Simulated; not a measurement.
## What other settings do to the phonons of B2IrRh (built on the sites of a database entry of BRh)

Aim: a phonon run on B2IrRh (built on the sites of a database entry of BRh) at the usual settings, then tests of other inputs against it.

Calculated with an electronic-structure code; DFT PBEsol, scalar-relativistic, plane waves, PAW.

Report form: the programs' logs are mostly left out.

The structure was built from a prototype and need not be the compound's stable phase.

## Step 1: The starting structure

Symmetry: P-6m2, No. 187, hexagonal system. The conventional cell has a = 3.411 Å, b = 3.411 Å, c = 4.032 Å, α = 90.00°, β = 90.00°, γ = 120.00°. B has 2 B at 1.97 to 2.06 Å and 3 Ir at 2.20 Å and 3 Rh at 2.22 Å nearest. Rh has 6 B at 2.22 Å nearest. Nearest to Ir lie 6 B at 2.20 Å. Farther neighbours are not listed.

Structure file:

```cif
data_structure
_symmetry_space_group_name_H-M 'P-6m2'
_symmetry_Int_Tables_number 187
_cell_length_a 3.4112
_cell_length_b 3.4112
_cell_length_c 4.0319
_cell_angle_alpha 90.000
_cell_angle_beta 90.000
_cell_angle_gamma 120.000
_cell_volume 40.63
loop_
_atom_site_label
_atom_site_type_symbol
_atom_site_symmetry_multiplicity
_atom_site_Wyckoff_symbol
_atom_site_fract_x
_atom_site_fract_y
_atom_site_fract_z
_atom_site_occupancy
B1 B 2 g 0.00000 0.00000 0.75571 1
Rh1 Rh 1 f 0.66667 0.33333 0.50000 1
Ir1 Ir 1 c 0.33333 0.66667 0.00000 1
```

## Step 2: Modes at Γ

The cell comes from relaxations at this level that are not shown. The zone centre comes first: it holds the modes that light can see, as far as symmetry allows. No field response is asked, since the mesh shows no gap.

Input file input.yaml:

```yaml
crystal:
  lattice:
    - [3.411172528, 0.0, 0.0]
    - [-1.705586264, 2.954162066, 0.0]
    - [0.0, 0.0, 4.0318599559]
  atoms:
    - { symbol: B, position: [0.0, 0.0, 0.0057125957] }
    - { symbol: B, position: [0.0, 0.0, 0.4942874043] }
    - { symbol: Rh, position: [0.6666666667, 0.3333333333, 0.75] }
    - { symbol: Ir, position: [0.3333333333, 0.6666666667, 0.25] }
kpoints:
  mp_grid: { grid: [15, 15, 12] }
hamiltonian:
  xc: pbesol
scf:
  occupations: { method: methfessel_paxton, width: 0.2 }
output:
  eigenvalues: true
phonons:
  method: dfpt
```

Command:

```console
> dft run input.yaml --threads 8 --pin off --max-ram 14336MiB --backend cpu --events-out ev --progress --plain --runs-dir out
```

Run time: 60 s. Hardware: 8 threads of AMD EPYC 7B13 (Zen 3), shared host; peak memory 2.4 GiB; 6.7 min of CPU time.

This step gave:

```
volume per atom                                         : 10.16 Å³
gap on the k-mesh                                       : 0 eV
sum-rule residual before enforcement                    : 4.88e-5 eV/Å²
point group                                             : -6m2
highest optical mode at the zone centre (no LO-TO term) : 623.7 cm⁻¹
lowest optical zone-centre mode                         : 186.8 cm⁻¹
```

Patterns of degenerate modes are one choice out of their space. The modes at Γ (shares of kinetic energy by element, %):

```
mode  frequency (cm⁻¹)  symmetry  B %  Rh %  Ir %
   1               0.0  acoustic    7    32    61
   2               0.0  acoustic    7    32    61
   3               0.0  acoustic    7    32    61
   4             186.8        E'    0    64    36
   5             186.8        E'    0    64    36
   6             254.9      A2''    6    55    39
   7             274.2      A2''   87    13     0
   8             443.8       E''  100     0     0
   9             443.8       E''  100     0     0
  10             495.6        E'   93     3     4
  11             495.6        E'   93     3     4
  12             623.7       A1'  100     0     0
```

Displacements in mode 4 (186.8 cm⁻¹), the largest set to 1:
```
B1   0.09  0.00  0.00
B2   0.09  0.00  0.00
Rh3  1.00  0.03  0.00
Ir4 -0.55 -0.02  0.00
```

Displacements in mode 9 (443.8 cm⁻¹), the largest set to 1:
```
B1   1.00  0.07  0.00
B2  -1.00 -0.07  0.00
Rh3  0.00  0.00  0.00
Ir4  0.00  0.00  0.00
```

Before it was imposed, the acoustic sum rule was missed by 4.9e-5 eV/Å². Small misses are needed for a sound result but don't prove that mesh and cutoff are converged. The lowest optical mode is real, 187 cm⁻¹.

## Step 3: Phonons on a q mesh

Stability and thermal properties need the whole zone. Linear response on a 3×3×4 q mesh gives force constants as far as a supercell of that size would.

Changes to input.yaml since step 2:

```diff
@@ -20 +20,9 @@
   method: dfpt
+  qmesh: [3, 3, 4]
+  temperatures: { t_max: 1000, t_step: 50 }
+  qpath:
+    path:
+      - [[0.0, 0.0, 0.0], [0.5, 0.0, 0.0], [0.33333333, 0.33333333, 0.0], [0.0, 0.0, 0.0], [0.0, 0.0, 0.5], [0.5, 0.0, 0.5], [0.33333333, 0.33333333, 0.5], [0.0, 0.0, 0.5]]
+      - [[0.5, 0.0, 0.5], [0.5, 0.0, 0.0]]
+      - [[0.33333333, 0.33333333, 0.5], [0.33333333, 0.33333333, 0.0]]
+    npoints: 10
```

Run time: 12 min. Hardware: 8 threads; peak memory 6.2 GiB.

This step gave:

```yaml
sum_rule_residual_before_enforcement: 4.73e-5 eV/Å²
lowest_frequency_on_the_path: 0 cm⁻¹
highest_frequency_on_the_path_or_at_a_solved_wavevector: 677.2 cm⁻¹
mean_frequency: 324.7 cm⁻¹
debye_temperature_second_moment: 688 K
logarithmic_mean_frequency: 270.6 cm⁻¹
lowest_mode_on_the_q_mesh_acoustic_modes_at_gamma_apart: 71.71 cm⁻¹
zero_point_energy_per_atom: 60.38 meV
heat_capacity_at_300_k: 19.86 J/(mol atoms K)
vibrational_entropy_at_300_k: 21.32 J/(mol atoms K)
```

Frequencies (cm⁻¹) solved at each irreducible wavevector; negative means imaginary. Frequencies by wavevector, by row:

```
q in reciprocal lattice units  star  mode 1  mode 2  mode 3  mode 4  mode 10  mode 11  mode 12
                        0 0 0     1       0       0       0   186.8    495.6    495.6    623.7
                     0 0 0.25     2    71.7    71.7    97.1   178.9    501.2    501.2    595.2
                     0 0 -0.5     1   117.5   117.5     156   156.9      503      503    549.7
                   0 0.3333 0     6   101.7   106.3     157   183.2    490.3    548.8      644
                0 0.3333 0.25    12   105.2   112.8   151.6   175.3    497.8    529.7    614.2
                0 0.3333 -0.5     6   111.2   128.6   130.9   161.7    493.7    541.5    573.6
              0.3333 0.3333 0     2   130.9   136.4   151.9   183.2    529.4    560.7    577.6
           0.3333 0.3333 0.25     4   117.3   133.8   138.4   194.5    511.4    555.9      572
           0.3333 0.3333 -0.5     2   106.7   120.6   160.7   186.4    506.5    550.6    566.7
```

Symmetry leaves 9 wavevectors to solve. The lowest mode among them, the acoustic zeros apart, lies at q = (0, 0, 0.25) and is real, 71.7 cm⁻¹.

## Step 4: Test: fixed occupations

The change under test: fixed occupations. Fixed occupations suit insulators. Against the base run the input also has a 2×2×2 q mesh, a 16×16×12 k mesh and a cap on SCF iterations.

Changes to input.yaml since step 3:

```diff
@@ -11,3 +11,3 @@
 kpoints:
-  mp_grid: { grid: [15, 15, 12] }
+  mp_grid: { grid: [16, 16, 12] }
 hamiltonian:
@@ -15,3 +15,4 @@
 scf:
-  occupations: { method: methfessel_paxton, width: 0.2 }
+  occupations: { method: fixed }
+  max_iter: 80
 output:
@@ -20,3 +21,3 @@
   method: dfpt
-  qmesh: [3, 3, 4]
+  qmesh: [2, 2, 2]
   temperatures: { t_max: 1000, t_step: 50 }
```

It took 78 s on 8 threads; peak memory 3.1 GiB.

The run ended with an error after its SCF cycle had converged; no result of it is taken.

The program's message: “the response at this wavevector couples the highest filled band at k = (0.1875, 0.125, 0) (solve channel 0), 21.540526 eV, to an empty band under it a wavevector away, 21.435131 eV, and its solver tak …”

The fault put into the input: fixed occupations on a metal.

## Step 5: Test: a typed displacement of 0.002 Å

The change under test: a typed displacement of 0.002 Å. A short step drowns in force noise and a long one picks up anharmonic terms. Against the base run the input also has finite displacements, to which this key belongs, in place of linear response, in the unit cell.

input.yaml, the sections that differ from step 4:

```yaml
kpoints:
  mp_grid: { grid: [15, 15, 12] }
scf:
  occupations: { method: methfessel_paxton, width: 0.2 }
phonons:
  method: fd
  supercell: [1, 1, 1]
  amplitude: 0.002
# crystal, hamiltonian, output: as in step 4
```

The job ended after 31 s (8 threads; peak memory 1.1 GiB).

Numbers from this step:

```
sum-rule residual before enforcement : 2.07e-4 eV/Å²
```

Patterns of degenerate modes are one choice out of their space. Modes at Γ, with each element's share of the kinetic energy:

(Unchanged from step 2.)

With finite displacements and a typed displacement of 0.002 Å in place of linear response, the modes at Γ move by less than 0.1 cm⁻¹.

## Step 6: Summary of results

```
highest optical mode at the zone centre (no LO-TO term), base                            : 624 cm⁻¹
lowest optical zone-centre mode, base                                                    : 187 cm⁻¹
highest optical mode at the zone centre (no LO-TO term), a typed displacement of 0.002 Å : 624 cm⁻¹
lowest optical zone-centre mode, a typed displacement of 0.002 Å                         : 187 cm⁻¹
```

With fixed occupations the run ended with an error: fixed occupations on a metal. With finite displacements and a typed displacement of 0.002 Å in place of linear response, the modes at Γ move by less than 0.1 cm⁻¹. With no gap, or one that is small against the smearing, the frequencies hang on the k mesh and the smearing, most of all near Kohn anomalies. Spin-orbit coupling is left out, which can matter for the heavy elements here. The starting cell was built on a prototype and not taken from a measurement, so the phase need not exist. These are harmonic frequencies at zero temperature: anharmonic shifts, linewidths and thermal expansion are left out.

[Logs are printed without paths, hosts, clocks, repeated set-up lines and the standing remarks that a program may print on its own settings, such as how far it seeks lower states.]

[Hosts, paths, dates, database ids (printed as entryN), source tags and the programs' standing remarks are cut or masked in the printed files.]
